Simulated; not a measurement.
# What other settings do to the phonons of Zr2CF2 monolayer, part 2 of 2

Wanted: the effect of changed and faulty phonon settings on Zr2CF2 monolayer.

DFT PBE, scalar-relativistic, plane waves, PAW.

So far, highest frequency on the path or at a solved wavevector (cm⁻¹): step 2 (phonons on a q mesh) 632.

## 3. Test: listed wavevectors (continued)

Patterns of degenerate modes are one choice out of their space. The modes at Γ (shares of kinetic energy by element, %):

```
mode  frequency (cm⁻¹)  symmetry  C %  Zr %  F %
   1               0.0  acoustic    5    78   16
   2               0.0  acoustic    5    78   16
   3               0.0  acoustic    5    78   16
   4             162.3        Eg    0    77   23
   5             162.3        Eg    0    77   23
   6             214.2        Eg    0    23   77
   7             214.2        Eg    0    23   77
   8             228.6        Eu    0    16   84
   9             228.6        Eu    0    16   84
  10             233.8       A1g    0    67   33
  11             393.4       A2u    3    14   83
  12             407.9       A1g    0    33   67
  13             582.2       A2u   91     8    1
  14             625.0        Eu   94     6    0
  15             625.0        Eu   94     6    0
```

Displacements in mode 5 (162.3 cm⁻¹), the largest set to 1:
```
C1   0.00  0.00  0.00
Zr2 -0.04 -0.83  0.00
Zr3  0.04  0.83  0.00
F4  -0.05 -1.00  0.00
F5   0.05  1.00  0.00
```

Displacements in mode 6 (214.2 cm⁻¹), the largest set to 1:
```
C1   0.00  0.00  0.00
Zr2 -0.03 -0.25  0.00
Zr3  0.03  0.25  0.00
F4   0.10  1.00  0.00
F5  -0.10 -1.00  0.00
```

Solved one by one, the lowest modes are 55.7 cm⁻¹ at q = (0.5, 0, 0), 55.7 cm⁻¹ at q = (0.5, 0.5, 0) and 85.8 cm⁻¹ at q = (0.25, 0, 0).

## 4. Test: the unrelaxed cell

The change under test: the unrelaxed cell. Away from rest the second derivatives are not those of a minimum. Against the base run the input also has a 2×2×1 q mesh and a cap on SCF iterations.

The program solves this slab on a cell height of its own, 33.2 Å, in place of the one typed.

input.yaml reads:

```yaml
crystal:
  lattice:
    - [3.3, 0.0, 0.0]
    - [-1.65, 2.85788, 0.0]
    - [0.0, 0.0, 20.0]
  atoms:
    - { symbol: C, position: [0.0, 0.0, 0.5] }
    - { symbol: Zr, position: [0.333333, 0.666667, 0.56] }
    - { symbol: Zr, position: [0.666667, 0.333333, 0.44] }
    - { symbol: F, position: [0.666667, 0.333333, 0.6175] }
    - { symbol: F, position: [0.333333, 0.666667, 0.3825] }
  periodic: [true, true, false]
kpoints:
  mp_grid: { grid: [12, 12, 1] }
hamiltonian:
  xc: pbe
scf:
  occupations: { method: methfessel_paxton, width: 0.15 }
  max_iter: 80
output:
  eigenvalues: true
phonons:
  method: dfpt
  qmesh: [2, 2, 1]
  temperatures: { t_max: 1000, t_step: 50 }
  qpath:
    path:
      - [0.0, 0.0, 0.0]
      - [0.5, 0.0, 0.0]
      - [0.33333333, 0.33333333, 0.0]
      - [0.0, 0.0, 0.0]
    npoints: 10
```

On the command line:

```console
dft run input.yaml --threads 8 --pin off --max-ram 14336MiB --backend cpu --events-out ev --progress --plain --runs-dir out
```

Numbers of over 12 decimals in the logs are rounded to 6 here.

Log:

```text
Warning: crystal.periodic: the lattice vector that does not repeat stood 0.000° off the slab's normal, 20.000 Å along it as the deck builds it. The run solves the slab on a vector along the normal, 33.200 Å long, with every atom where it was (on the deck's vector they left 15.30 Å outside them, and the widest stretch free of ions among them is 1.20 Å). A fractional position that the run reports is one of the run's ce [...]
Warning: the atoms were moved onto the symmetric positions of the space group found under crystal.symmetry.tolerance 1.0e-5 (fractional; no operation is sought that the atoms, as they stand in a round, miss by more than twice it, and no atom is moved by as much as it), and the run uses the moved positions. Before a round's move an operation carried an atom to 3.30e-6 Å from where it should land, the largest such dist [...]
[...]
crystal.periodic: the lattice vector that does not repeat stood 0.000° off the slab's normal, 20.000 Å along it as the deck builds it. The run solves the slab on a vector along the normal, 33.200 Å long, with every atom where it was (on the deck's vector they left 15.30 Å outside them, and the widest stretch free of ions among them is 1.20 Å). A fractional position that the run reports is one of the run's cell, which [...]
[...]
Crystal: 5 atoms, lattice volume = 313.109 Å³
Basis set: ecut = 420 eV, 6243 PW (Γ), exchange–correlation on 48×48×450 points (8 copies of the dense FFT grid, shifted against one another)
Bands: 26, of which v1, the nominal top of the filled ones, is band 21 counted from 1 (20 counted from 0)
Symmetry: 12 space group operations
k-points: 19 of 144 (irreducible under 6 space group operations, time reversal used)
[...]
SCF iter   1: F=—  HF=-10240.712635 eV  |F-HF|=—  |Δ(HF+E_count)|=         —  Δρ=3.12e-3  dr2=2.65e-2  ethr=1.77e-3  ⟨swp⟩=9.5  Hψ=3324  notcnv=0
[...]
SCF iter  10: F=-10240.710035 eV  HF=-10240.710035 eV  |F-HF|=1.09e-10  |Δ(HF+E_count)|=   2.07e-9  S|Δr|=    0.00e0  Δρ=4.43e-8  dr2=3.16e-12  ethr=1.00e-12  ⟨swp⟩=17.6  Hψ=4105  notcnv=0
SCF 1 converged in 10 iterations: F = -10240.710035 eV  dr2 = 3.16e-12
[...]
WARN: eigensolver did not converge (k=0): 1 band(s) unlocked after 2 eigensolves, warm-restarted (20 sweeps on the last) at ethr=1.17e-12 eV (storage-precision floor; scheduled 1.00e-12 eV) (lowest unlocked band 25, counted from 0; max residual 1.12e-5 eV among the unlocked bands, 1.12e-5 eV over every band; other slots of this pass that fall short are told together in one closing line; warning suppressed until the next SCF loop or pass starts)
WARN: eigensolver did not converge in 7 slots of this pass, the one above among them; of largest residual over every band (k=1): 1 band(s) unlocked (lowest unlocked band 25, counted from 0; max residual 8.48e-3 eV among the unlocked bands, 8.48e-3 eV over every band); of lowest unlocked band (k=0): band 25
[...]
SCF converged after 10 iterations
[...]
Free energy (F): -10240.710035 eV
[...]
Internal energy: -10240.711764 eV  (E = F + TS)
E sigma→0 (E₀):  -10240.710468 eV
Entropy (-TS):   0.001729 eV (0.346 meV/atom)
Fermi energy:    -2.810044 eV
[...]
--- Band table (eV; the first three rows and the last of 19) ---
  k-point 0: bands = [... 17 lower, -6.9902, -5.8726, -5.8726, -2.7527, -2.7527, -2.1073, -1.4469 (-1.4469°), -1.1856, ... 1 higher]
  k-point 1: bands = [... 17 lower, -6.9088, -6.0815, -5.9093, -2.9374, -2.5901, -2.0558, -1.3119 (-1.3119°), -1.1812, ... 1 higher]
  k-point 2: bands = [... 17 lower, -6.7456, -6.4751, -5.9751, -3.3998, -2.1440, -1.8896, -1.1114 (-1.1114°), -0.9603, ... 1 higher]
  k-point 18: bands = [... 17 lower, -6.8682, -6.8682, -6.2100, -2.4294, -1.6069, -1.6069, 0.0378, 0.4128, ... 1 higher]
  ° read free of the cell's end (the report's vacuum.weakly_bound_levels)
[...]
ASR residual: 5.056e-5 → 0.000e0 eV/Å²; symmetrization residual: 2.414e-6 eV/Å²
[...]
ASR residual per site (eV/Å²): 4.18e-5 4.83e-5 5.06e-5 8.79e-6 6.41e-6
[...]
--- Phonons (arbitrary-q DFPT): 2 irreducible q on the 2×2×1 mesh ---
[...]
interpolated dispersion: 31 rows × 15 modes
[...]
```

Wall time 2.9 min (8 threads of Intel Xeon 6975P-C (Granite Rapids), shared host); peak memory 1.8 GiB; 18 min of CPU time.

The run finished. A setting was moved off its sound value on purpose, so it serves as a test and not as the result.

The fault put into the input: phonons at the unrelaxed input cell.

## 5. What came out

- highest optical mode at the zone centre (no LO-TO term), base: 625 cm⁻¹
- lowest optical zone-centre mode, base: 162 cm⁻¹
- highest optical mode at the zone centre (no LO-TO term), listed wavevectors: 625 cm⁻¹
- lowest optical zone-centre mode, listed wavevectors: 162 cm⁻¹

In words: Solved one by one, the lowest modes are 55.7 cm⁻¹ at q = (0.5, 0, 0), 55.7 cm⁻¹ at q = (0.5, 0.5, 0) and 85.8 cm⁻¹ at q = (0.25, 0, 0). With the unrelaxed cell the modes at Γ move by up to 96.3 cm⁻¹, and the result is not to be trusted. With no gap, or one that is small against the smearing, the frequencies hang on the k mesh and the smearing, most of all near Kohn anomalies. In a sheet or slab the interpolated bending branch near Γ is rough, since the rotational sum rule isn't imposed. The starting cell was built on a prototype and not taken from a measurement. These are harmonic frequencies at zero temperature: anharmonic shifts, linewidths and thermal expansion are left out.

[Logs are printed without paths, hosts, clocks, repeated set-up lines and the standing remarks that a program may print on its own settings, such as how far it seeks lower states.]

[Hosts, paths, dates, database ids (printed as entryN), source tags and the programs' standing remarks are cut or masked in the printed files.]
